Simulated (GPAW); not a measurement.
Some values are withheld and marked by numbers in brackets.

## Li/Au(100) in an electric field

The cell holds 5 atoms: 4 Au and 1 Li. Its edges and angles: a = 2.885 Å, b = 2.885 Å, c = 21.997 Å, α = 90.0°, β = 90.0°, γ = 90.0°. Vacuum lies along c.

```yaml
method: GPAW, PAW setups; slab in vacuum (and 2 further levels or steps)
program: GPAW 26.7.0
settings_of_one_run: mode pw, cutoff 400 eV, PBE, k mesh (11, 11), fermi-dirac smearing, smearing width 0.1 eV, nbands 300, dipole on, probe 4.8 Å
cost: 9 runs, 48 min in all on 1 thread of Intel Xeon Platinum 8488C (Sapphire Rapids), shared host (the runs of this entry)
notes: The in-plane lattice was kept as typed, which isn’t the functional’s own and leaves some strain; spin-orbit coupling and temperature are left out.
work_function_upper_and_lower_face: 2.675 and 5.062 eV
dipole_along_the_normal: 0.109 e Å
induced_dipole_per_field: [1]
out_of_plane_polarisability_per_area_alpha_eps_0_a: 11.9 Å
```

Fill in the bracketed values.

[1] induced dipole per field (Li/Au(100)): 0.546 e Å per V/Å. The field induces 0.546 e Å per V/Å, a polarisable thickness α/(ε0 A) of 11.9 Å beside 8.09 Å between the outermost nuclei. A perfect conductor would give the distance between its two image planes; a dielectric of thickness t gives t(1 - 1/ε).

[Logs are printed without paths, hosts, clocks, repeated set-up lines and the standing remarks that a program may print on its own settings, such as how far it seeks lower states.]

[Hosts, paths, dates, database ids (printed as entryN), source tags and the programs' standing remarks are cut or masked in the printed files.]
